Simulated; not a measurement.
# Current across vacuum gaps: Au(100) / 4.0 Å vacuum / Au(100) and others

Wanted: the decay constant and apparent barrier from a series of gaps about Au(100) / 4.0 Å vacuum / Au(100).

Calculated with an electronic-structure code; plane-wave DFT, PBE, PAW files; density and current solved under bias between two reservoirs (Landauer), atoms on ideal sites; PAW set soft_1.

**1. Starting point**

The cell holds 24 atoms: 24 Au. Cell: a = 2.884 Å, b = 2.884 Å, c = 62.861 Å, α = 90.0°, β = 90.0°, γ = 90.0°. It derives from Au. Regions: left lead, 12 atoms (12 Au); right lead, 12 atoms (12 Au). Vacuum lies along c.

**2. Gap of 4.0 Å**

The density is solved on a 7×7 mesh with one point along the slab's normal, since vacuum closes the cell; the transmission takes a finer 14×14 mesh, because tunnelling weighs small parts of the zone. The current is taken at 300 K, and the energy step of 0.036 eV resolves that Fermi function; the density is filled with the wider smearing of 0.1 eV, which the coarser mesh needs. The outer part of each lead acts as a reservoir.

The input, input.yaml:

```yaml
crystal:
  lattice:
    - [2.8837582304, 0.0, 0.0]
    - [0.0, 2.8837582304, 0.0]
    - [0.0, 0.0, 62.86075]
  atoms:
    - { symbol: Au, position: [0.0, 0.0, 0.111357246] }
    - { symbol: Au, position: [0.5, 0.5, 0.1437960094] }
    - { symbol: Au, position: [0.0, 0.0, 0.1762347729] }
    - { symbol: Au, position: [0.5, 0.5, 0.2086735363] }
    - { symbol: Au, position: [0.0, 0.0, 0.2411122998] }
    - { symbol: Au, position: [0.5, 0.5, 0.2735510633] }
    - { symbol: Au, position: [0.0, 0.0, 0.3059898267] }
    - { symbol: Au, position: [0.5, 0.5, 0.3384285902] }
    - { symbol: Au, position: [0.0, 0.0, 0.3708673536] }
    - { symbol: Au, position: [0.5, 0.5, 0.4033061171] }
    - { symbol: Au, position: [0.0, 0.0, 0.4357448805] }
    - { symbol: Au, position: [0.5, 0.5, 0.468183644] }
    - { symbol: Au, position: [0.5, 0.5, 0.531816356] }
    - { symbol: Au, position: [0.0, 0.0, 0.5642551195] }
    - { symbol: Au, position: [0.5, 0.5, 0.5966938829] }
    - { symbol: Au, position: [0.0, 0.0, 0.6291326464] }
    - { symbol: Au, position: [0.5, 0.5, 0.6615714098] }
    - { symbol: Au, position: [0.0, 0.0, 0.6940101733] }
    - { symbol: Au, position: [0.5, 0.5, 0.7264489367] }
    - { symbol: Au, position: [0.0, 0.0, 0.7588877002] }
    - { symbol: Au, position: [0.5, 0.5, 0.7913264637] }
    - { symbol: Au, position: [0.0, 0.0, 0.8237652271] }
    - { symbol: Au, position: [0.5, 0.5, 0.8562039906] }
    - { symbol: Au, position: [0.0, 0.0, 0.888642754] }
kpoints:
  mp_grid: { grid: [7, 7, 1] }
hamiltonian:
  xc: pbe
  pseudopotentials: { kind: paw, paw: { folder: soft_1 } }
scf:
  occupations: { method: fermi_dirac, width: 0.1 }
  max_iter: 80
output:
  current_voltage:
    leads: [[5, 7], [17, 19]]
    bias: [0.4, 0.8]
    kmesh: [14, 14]
    de: 0.036
    electrode_ends: [11, 12]
  write_potential: true
  write_density: true
  volumetric_format: npy
  elf: true
```

On the command line:

```bash
$ dft run input.yaml --threads 4 --pin off --max-ram 15360MiB --backend cpu --events-out ev --progress --plain --runs-dir out
```

Numbers of over 12 decimals in the logs are rounded to 6 here.

Log:

```text
Engine: dft, aarch64-unknown-linux-gnu
Pseudopotentials: kind: paw
Pseudopotential: Au, paw, valence charge 19, recommended cutoff 420 eV (normal), soft_1/Au.paw
Functional definition: PBE
  parameter kappa = 0.804
  parameter beta = 0.066725
  exchange = pbe_x(kappa = kappa, mu = beta*pi^2/3)
  correlation = pbe_c(beta = beta)
Crystal: 24 atoms, lattice volume = 522.754 Å³
Basis set: ecut = 420 eV, 10191 PW (Γ)
Bands: 274, of which v1, the nominal top of the filled ones, is band 228 counted from 1 (227 counted from 0)
Symmetry: 16 space group operations
Space group: P4/mmm (ITA 123), of the structure as read, at distance tolerance 8.1e-5 Å
k-points: 10 of 49
Non-local potential: Au, projectors of the file, l = 0: 3, l = 1: 2, l = 2: 2, l = 3: 1
PAW form: soft (Blöchl's): semilocal exchange-correlation on the pseudo side does not see the compensation charge
PAW one-centre angular grid: Au, 590 points (default); XC on 64 Gauss nodes
Initial density: superposition of atomic densities (neutral atoms: chi_scale 0, normalization atom)
Initial wavefunctions: pseudopotential atomic-orbital guess
Functional: x = pbe(κ = 0.804, μ = 0.219515), c = pbe(β = 0.066725)
SCF iter   1: F=—  HF=-315633.276788 eV  |F-HF|=—  |Δ(HF+E_count)|=         —  Δρ=5.95e-2  dr2=2.72e1  ethr=3.10e-3  ⟨swp⟩=5.7  Hψ=9751  notcnv=0  defer=123
preconditioner: auto → LDOS  [metal: Δε(μ)=0.073 eV  Ē_g=9.703 eV  σ=0.100 eV  W_gap=0.18  n_scr=176 (ndim 8)  ℏωp=26.4 eV  f_vac=0.201  D(μ)=6.27/eV (n_scr^D=28)  β→1.0]
SCF iter   2: F=—  HF=-315634.243638 eV  |F-HF|=—  |Δ(HF+E_count)|=   9.67e-1  Δρ=6.47e-2  dr2=2.20e1  ethr=3.10e-3  ⟨swp⟩=3.0  Hψ=5600  notcnv=0  defer=286
SCF iter   3: F=—  HF=-315627.248774 eV  |F-HF|=—  |Δ(HF+E_count)|=    6.99e0  Δρ=3.52e-3  dr2=9.92e-2  ethr=3.10e-3  ⟨swp⟩=2.1  Hψ=4941  notcnv=0  defer=291
SCF iter   4: F=—  HF=-315627.234220 eV  |F-HF|=—  |Δ(HF+E_count)|=   1.46e-2  Δρ=1.27e-3  dr2=2.03e-2  ethr=2.17e-5  ⟨swp⟩=3.1  Hψ=5267  notcnv=0  defer=291
SCF iter   5: F=—  HF=-315627.231334 eV  |F-HF|=—  |Δ(HF+E_count)|=   2.89e-3  Δρ=5.43e-4  dr2=8.81e-4  ethr=4.45e-6  ⟨swp⟩=2.1  Hψ=3810  notcnv=0  defer=291
SCF iter   6: F=—  HF=-315627.231795 eV  |F-HF|=—  |Δ(HF+E_count)|=   4.61e-4  Δρ=1.40e-4  dr2=1.22e-4  ethr=1.93e-7  ⟨swp⟩=3.0  Hψ=4841  notcnv=0  defer=291
SCF iter   7: F=—  HF=-315627.231802 eV  |F-HF|=—  |Δ(HF+E_count)|=   7.73e-6  Δρ=2.91e-5  dr2=4.50e-6  ethr=2.68e-8  ⟨swp⟩=2.2  Hψ=3770  notcnv=0  defer=291
SCF iter   8: F=—  HF=-315627.231771 eV  |F-HF|=—  |Δ(HF+E_count)|=   3.10e-5  Δρ=1.14e-5  dr2=5.43e-7  ethr=9.86e-10  ⟨swp⟩=2.8  Hψ=5285  notcnv=0  defer=291
SCF iter   9: F=-315627.231772 eV  HF=-315627.231772 eV  |F-HF|=3.86e-8  |Δ(HF+E_count)|=   2.31e-7  Δρ=3.51e-6  dr2=9.87e-8  ethr=2.19e-11  ⟨swp⟩=14.6  Hψ=13360  notcnv=0
SCF 1 converged in 9 iterations: F = -315627.231772 eV  dr2 = 9.87e-8
  greatest PAW one-centre occupation: 1.000 electrons in one spin orbital (limit 2), on the Au atom at site 18 (counted from 0), in its partial waves of l = 0
bias +0 V, iteration  1: dr2 1.44e-1 eV, mean Fermi level 14.9204 eV
bias +0 V, iteration  2: dr2 6.30e-3 eV, mean Fermi level 14.9167 eV
bias +0 V, iteration  3: dr2 7.85e-4 eV, mean Fermi level 14.9191 eV
bias +0 V, iteration  4: dr2 3.45e-5 eV, mean Fermi level 14.9195 eV
bias +0 V, iteration  5: dr2 3.45e-6 eV, mean Fermi level 14.9196 eV
bias +0 V, iteration  6: dr2 1.99e-7 eV, mean Fermi level 14.9197 eV
bias +0 V, iteration  7: dr2 1.45e-8 eV, mean Fermi level 14.9197 eV
bias +0.4 V, iteration  1: dr2 1.93e1 eV, mean Fermi level 14.9287 eV
bias +0.4 V, iteration  2: dr2 3.92e0 eV, mean Fermi level 14.9209 eV
bias +0.4 V, iteration  3: dr2 8.59e-4 eV, mean Fermi level 14.9213 eV
bias +0.4 V, iteration  4: dr2 3.39e-4 eV, mean Fermi level 14.9203 eV
bias +0.4 V, iteration  5: dr2 2.11e-5 eV, mean Fermi level 14.9203 eV
bias +0.4 V, iteration  6: dr2 2.28e-6 eV, mean Fermi level 14.9203 eV
bias +0.4 V, iteration  7: dr2 5.10e-8 eV, mean Fermi level 14.9203 eV
bias +0.8 V, iteration  1: dr2 1.45e-3 eV, mean Fermi level 14.9218 eV
bias +0.8 V, iteration  2: dr2 1.10e-4 eV, mean Fermi level 14.9212 eV
bias +0.8 V, iteration  3: dr2 4.44e-6 eV, mean Fermi level 14.9211 eV
bias +0.8 V, iteration  4: dr2 3.10e-6 eV, mean Fermi level 14.9212 eV
bias +0.8 V, iteration  5: dr2 2.42e-8 eV, mean Fermi level 14.9211 eV
transmission: 116 of 1152 steps passed
transmission: 236 of 1152 steps passed
[...]
transmission: 1152 of 1152 steps passed
WARN: The output density's exchange-correlation potential varies sharply where the density is thin. Do not read a vacuum level from v_tot or v_xc, or from such a field of the output density. On a cell that repeats whose density bears no net charge and no dipole along the vacuum's axis use v_es (v_loc + v_h of the components); under efield.dipole_correction with no amplitude use v_es + v_field, which holds any externa [...]
SCF converged after 9 iterations
Free energy (F): -315627.231772 eV
Harris-Foulkes:  -315627.231772 eV  (|F-HF|=3.86e-8)
Internal energy: -315627.032580 eV  (E = F + TS)
E sigma→0 (E₀):  -315627.132176 eV
Entropy (-TS):   -0.199192 eV (-8.300 meV/atom)
Fermi energy:    14.903217 eV
--- Per-component energies (eV) ---
  E_band       = -7514.986891
  E_kinetic    = 13877.773393
  E_local      = -785920.410573  (includes V_loc(G=0)·N_el)
  E_nonlocal   = 2353.828816
  E_hartree    = 388980.369943
  E_xc         = -5168.155229
  E_vxc        = -6276.506412  (∫ρ·V_xc dr)
  E_paw        = -233560.382668  (= ΣΔE_a)
  E_vpaw       = -9510.450747  (= ΣTr[D̂ρ^β])
  E_aug_tail   = 0.040832  (compensation charges beyond the density's cutoff)
  E_ewald      = 303809.902906
  E_smearing   = -0.199192  (= −TS)
  E_closure    = -0.000000  (closes the sum)
  Σ components = -315627.231772   (vs F -315627.231772, Δ=0.00e0)
--- Band table (eV; the first three rows and the last of 10) ---
  k-point 0: bands = [... 224 lower, 13.1603, 13.1613, 13.2107, 13.2107, 13.2174, 13.2174, 13.2824, 13.2824, ... 42 higher]
  k-point 1: bands = [... 224 lower, 13.0764, 13.1060, 13.1073, 13.2478, 13.2518, 13.2531, 13.2564, 13.2723, ... 42 higher]
  k-point 2: bands = [... 224 lower, 13.1422, 13.1474, 13.1508, 13.1558, 13.3604, 13.5251, 14.2521, 14.4491, ... 42 higher]
  k-point 9: bands = [... 224 lower, 17.0378, 17.0445, 17.5587, 17.6021, 17.6157, 17.6247, 18.1117, 18.1715, ... 42 higher]
--- Current–voltage curve ---
  leads      : [5, 7] from 7.00 to 29.43 and [17, 19] from 33.43 to 55.86 Å, reservoirs outside 21.27 and 41.59
  electrodes : end at 29.43 and 33.43 Å
  density    : 288 bands, filled at a thermal energy of 1.000e-1 eV; current at 300 K
  bias (V)   current (A)   every other point   every other energy   edges, levels   drop (V)   electrons moved   misfit (meV)   iterations
        +0      0.0000e0            0.0000e0             0.0000e0        0.0000e0     +0.000            0.00e0          192.8   7
      +0.4     6.7097e-6           6.8599e-6            6.7104e-6      1.2343e-10     +0.327           7.96e-3          195.1   7
      +0.8     1.3426e-5           1.3648e-5            1.3427e-5      2.5644e-11     +0.650           1.59e-2          195.1   5
  At 0 V the conductance is 1.6843e-5 S, 2.0254e14 S/m².
```

Wall time 8.2 min (4 threads of Arm Neoverse V1, shared host); peak memory 4.5 GiB; 31 min of CPU time.

The column dr2 measures how far the density is from self-consistency, as an energy; F and HF (Harris–Foulkes) agree once it is small.

Numbers from this step:

| Item | Value |
| --- | --- |
| free energy | -315627.2318 eV |
| energy at zero smearing | -315627.1322 eV |
| Fermi energy | 14.90 eV |
| conductance at 0 V | 2.03e14 S/m² |
| conductance at 0 V per cell | 0.2174 G₀ |
| current at 0.4 V | 6.71e-6 A |
| voltage drop at 0.4 V | 0.3267 V |
| current at 0.8 V | 1.34e-5 A |
| voltage drop at 0.8 V | 0.6505 V |
| cell area | 8.316 Å² |
| I/V at the lowest positive bias, per cell | 0.2165 G₀ |

Cell area 8.316 Å². Table of current through one cell, I by bias:

| bias (V) | current through one cell, I (μA) |
| --- | --- |
| 0.000 | 0 |
| 0.400 | 6.71 |
| 0.800 | 13.4 |

Curves for up to five of the biases; the window between the two Fermi levels is ±V/2. The transmission per spin, zone mean by energy, zero at the mean Fermi level; read off at these points:

| energy (eV) | 0 V | 0.4 V | 0.8 V |
| --- | --- | --- | --- |
| -0.684 | - | - | 0.183 |
| -0.612 | - | - | 0.187 |
| -0.540 | - | - | 0.190 |
| -0.504 | - | - | 0.192 |
| -0.432 | - | 0.196 | 0.195 |
| -0.360 | - | 0.199 | 0.199 |
| -0.288 | 0.202 | 0.203 | 0.201 |
| -0.216 | 0.206 | 0.205 | 0.205 |
| -0.180 | 0.208 | 0.207 | 0.207 |
| -0.108 | 0.211 | 0.211 | 0.209 |
| -0.036 | 0.215 | 0.215 | 0.213 |
| 0.000 | 0.217 | 0.217 | 0.215 |
| 0.036 | 0.219 | 0.220 | 0.218 |
| 0.108 | 0.224 | 0.221 | 0.222 |
| 0.180 | 0.229 | 0.227 | 0.227 |
| 0.216 | 0.230 | 0.230 | 0.229 |
| 0.288 | 0.232 | 0.235 | 0.234 |
| 0.360 | - | 0.240 | 0.238 |
| 0.432 | - | 0.241 | 0.243 |
| 0.504 | - | - | 0.248 |
| 0.540 | - | - | 0.250 |
| 0.612 | - | - | 0.248 |
| 0.684 | - | - | 0.251 |

Table of open channels of the leads at 0 V, zone mean by energy, zero at the Fermi level:

| energy (eV) | channels left | channels right |
| --- | --- | --- |
| -0.288 | 0.883 | 0.883 |
| -0.252 | 0.862 | 0.862 |
| -0.216 | 0.862 | 0.862 |
| -0.180 | 0.883 | 0.883 |
| -0.144 | 0.903 | 0.903 |
| -0.108 | 0.903 | 0.903 |
| -0.072 | 0.903 | 0.903 |
| -0.036 | 0.903 | 0.903 |
| 0.000 | 0.944 | 0.944 |
| 0.036 | 0.944 | 0.944 |
| 0.072 | 0.944 | 0.944 |
| 0.108 | 0.944 | 0.944 |
| 0.144 | 0.944 | 0.944 |
| 0.180 | 0.944 | 0.944 |
| 0.216 | 0.944 | 0.944 |
| 0.252 | 0.944 | 0.944 |
| 0.288 | 0.985 | 0.985 |

Table of Hartree potential energy less that at 0 V, planar mean by z:

| z (Å) | 0.4 V (eV) | 0.8 V (eV) |
| --- | --- | --- |
| 2 | 0.0695 | 0.142 |
| 4 | 0.142 | 0.287 |
| 6 | 0.197 | 0.397 |
| 8 | 0.197 | 0.396 |
| 10 | 0.194 | 0.392 |
| 12 | 0.190 | 0.382 |
| 14 | 0.181 | 0.365 |
| 16 | 0.176 | 0.351 |
| 18 | 0.167 | 0.333 |
| 20 | 0.167 | 0.333 |
| 22 | 0.163 | 0.325 |
| 24 | 0.161 | 0.322 |
| 26 | 0.161 | 0.321 |
| 28 | 0.154 | 0.307 |
| 30 | 0.156 | 0.310 |
| 32 | -0.0899 | -0.175 |
| 34 | -0.155 | -0.311 |
| 36 | -0.159 | -0.318 |
| 38 | -0.162 | -0.323 |
| 40 | -0.161 | -0.319 |
| 42 | -0.164 | -0.325 |
| 44 | -0.168 | -0.336 |
| 46 | -0.171 | -0.346 |
| 48 | -0.178 | -0.362 |
| 50 | -0.186 | -0.377 |
| 52 | -0.192 | -0.389 |
| 54 | -0.193 | -0.390 |
| 56 | -0.197 | -0.395 |
| 58 | -0.174 | -0.348 |
| 60 | -0.107 | -0.212 |
| 62 | -0.0345 | -0.0668 |

ELF in the ca plane at fractional y = 0.000, with atoms of Au within 0.2 Å of it. It is the smooth field of the valence electrons, not physical close to the nuclei.

Ten even steps from '0' (0.00) to '9' (0.79), each cell a mean:
```
32112357875321113568764211124688653210000000
22222245654222222356643221123566543210000000
22222233433222222234432222222344332100000000
22222222222222222222222222222223221100000000
22222223332222222223322222222233322100000000
22222234553222222345542222223455432110000000
22112356765321122467653211124677643210000000
32112367986321113579864211125699653210000000
```
Columns run along c (16.0 Å, from fractional 0.71 to 0.97 of the cell), rows up along a (2.9 Å). Atoms in or near the plane, at fractional coordinates: Au at (0.76, 0.00), Au at (0.82, 0.00), Au at (0.89, 0.00).

Electrostatic potential energy in the ca plane at fractional y = 0.000, with atoms of Au within 0.2 Å of it. With pseudopotentials it is smooth inside the atoms' cores, unlike the true potential.

Values in eV, 5 rows by 16 columns, each cell a mean:
```
 16  17 -16 -25  14  17 -12 -27  13  18  -7 -29  11  20  20  20
 16  16   8   4  16  16   9   3  16  16  11   2  17  20  20  20
 16  16  15  14  16  16  16  14  16  15  16  15  19  20  20  20
 16  16   0  -7  16  17   2  -9  15  17   6 -10  16  20  20  20
 15  17 -20 -28  14  17 -16 -30  11  18 -11 -32   9  20  20  20
```
Columns run along c (16.0 Å, from fractional 0.71 to 0.97 of the cell; values clipped at the 3rd and 97th percentile), rows up along a (2.9 Å). Atoms in or near the plane, at fractional coordinates: Au at (0.76, 0.00), Au at (0.82, 0.00), Au at (0.89, 0.00).

Valence density in the ca plane at fractional y = 0.000, with atoms of Au within 0.2 Å of it. It is the smooth field of the valence electrons, not physical close to the nuclei.

Ten steps, logarithmic in the rise over the least value, from '0' (0 e/Å³) to '9' (14 e/Å³), each cell a mean:
```
21111368986311112589974211124799842000000000
21111246774211112467753111123577631000000000
21221223442212211234432122112344310000000000
12222122222122221122221122211222210000000000
12222122322112221223321122212233210000000000
21111235653211112356542111112466421000000000
21111258886311112478863211124788741000000000
31111369997311112689974211125899852000000000
```
Columns run along c (16.0 Å, from fractional 0.71 to 0.97 of the cell), rows up along a (2.9 Å). Atoms in or near the plane, at fractional coordinates: Au at (0.76, 0.00), Au at (0.82, 0.00), Au at (0.89, 0.00).

I/V at 0.4 V is 0.2165 G0 per cell.

By hand: at 0.8 V the transmission averages 0.216 per spin between −V/2 and V/2, so I ≈ G0 T V = 7.748×10⁻⁵ S × 0.216 × 0.8 V = 1.3e-5 A, against 1.3e-5 A from the program's sum.

(Part 1 of 2 ends here.)

[Logs are printed without paths, hosts, clocks, repeated set-up lines and the standing remarks that a program may print on its own settings, such as how far it seeks lower states.]

[Hosts, paths, dates, database ids (printed as entryN), source tags and the programs' standing remarks are cut or masked in the printed files.]
